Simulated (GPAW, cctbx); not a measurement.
# (PbSe)3(SnSe)3: what bonding does to one electron reflection, worked out

(PbSe)3(SnSe)3, P4/mmm (no. 123), a = 4.3332 Å, b = 4.3332 Å, c = 18.4231 Å, α = 90.00°, β = 90.00°, γ = 90.00°.

```csv
atom,mult.,x,y,z
Pb1,2,0,0,0.8312
Pb2,1,1/2,1/2,0
Sn1,2,1/2,1/2,0.3355
Sn2,1,0,0,1/2
Se1,2,1/2,1/2,0.8296
Se2,1,0,0,0
Se3,2,0,0,0.3368
Se4,1,1/2,1/2,1/2
```

The cell is a (PbSe)3(SnSe)3 superlattice along [001] of the rock-salt type, started at the mean lattice constant and relaxed freely, with no substrate.

A DFT run (GPAW, PBE, 450 eV, 6×6×2 k-points (along the axes of the calculation cell), Fermi–Dirac width 0.05 eV) gives the static X-ray structure factor of 005 as 86.649 e for the conventional cell; superposed free atoms give 86.556 e. **Problem.** Find the Fourier component V of the crystal potential and the two-beam extinction distance at 120 kV in both cases.

## 1. Geometry

The cell volume is Ω = 345.92 Å³ and d(005) = 3.6846 Å, so g = 1/d = 0.2714 Å⁻¹.

## 2. The nuclei

Electrons feel nuclei as well as electrons, so the nuclear charges are summed with the same phases.

Phase sums Σ exp(2πi h·x), turned so that the total is real and positive: Pb +2.112, Sn -1.880, Se +0.396. Then F_Z = 82 × (+2.112) + 50 × (-1.880) + 34 × (+0.396) = 92.64 e. The electron term has the same sign for this reflection.

## 3. Mott–Bethe

Poisson's equation, term by term, gives V = (e/4πε₀)(F_Z − F)/(πΩg²), with e/4πε₀ = 14.3996 V Å.

The prefactor is 14.3996 × 3.6846²/(π × 345.92) = 0.17989 V per electron. Free atoms: (92.64 − 86.556) × 0.17989 = 1.094 V. Crystal: (92.64 − 86.649) × 0.17989 = 1.078 V. F changes by +0.11 % and V by -1.5 %: the same 0.09 e is measured against F_Z − F = 6.1 e in place of F = 86.6 e.

## 4. Extinction distance

In the two-beam case ξ = 1/(λU) with U = 2γm₀eV/h², that is ξ = 150.41 V Å²/(γλV).

At 120 kV, λ = 0.03349 Å and γ = 1.2348. Free atoms: ξ = 3323 Å. Crystal: ξ = 3375 Å. The thickness fringes go as sin²(πt/ξ), so the two patterns slip by a quarter of a period when t|1/ξ₁ − 1/ξ₀| = 1/4, at t ≈ 5435 nm, thicker than usual samples. Thermal motion, absorption and many-beam coupling, left out here, change a real pattern.

## 5. Answer

V(005) is 1.08 V against 1.09 V, and ξ is 3375 against 3323 Å. Limits: static atoms, two beams.

Wall times of the underlying runs (SnPbSe2), on shared hosts:

| program | run | level | atoms | k-mesh | cutoff | hardware | wall time |
| --- | --- | --- | --- | --- | --- | --- | --- |
| GPAW | relaxation | PBE | 12 | 5×5×2 | 570 eV | 4 MPI ranks of Arm Neoverse V2 | 5.5 min |
| GPAW | SCF and density | PBE | 12 | 6×6×2 | 450 eV | 4 MPI ranks of Arm Neoverse V2 | 68 s |
| cctbx | structure factors | – | – | – | – | 1 thread of Arm Neoverse V2 | 0.27 s |

Each time is that of one step. Some steps read the files of earlier runs, which need not all be listed here.

[Outputs are excerpts: Python notices, other lines and further rows are left out; steps that failed or that the build refused (PBEsol, TPSS) are not shown.]

[Logs are printed without paths, hosts, clocks, repeated set-up lines and the standing remarks that a program may print on its own settings, such as how far it seeks lower states.]
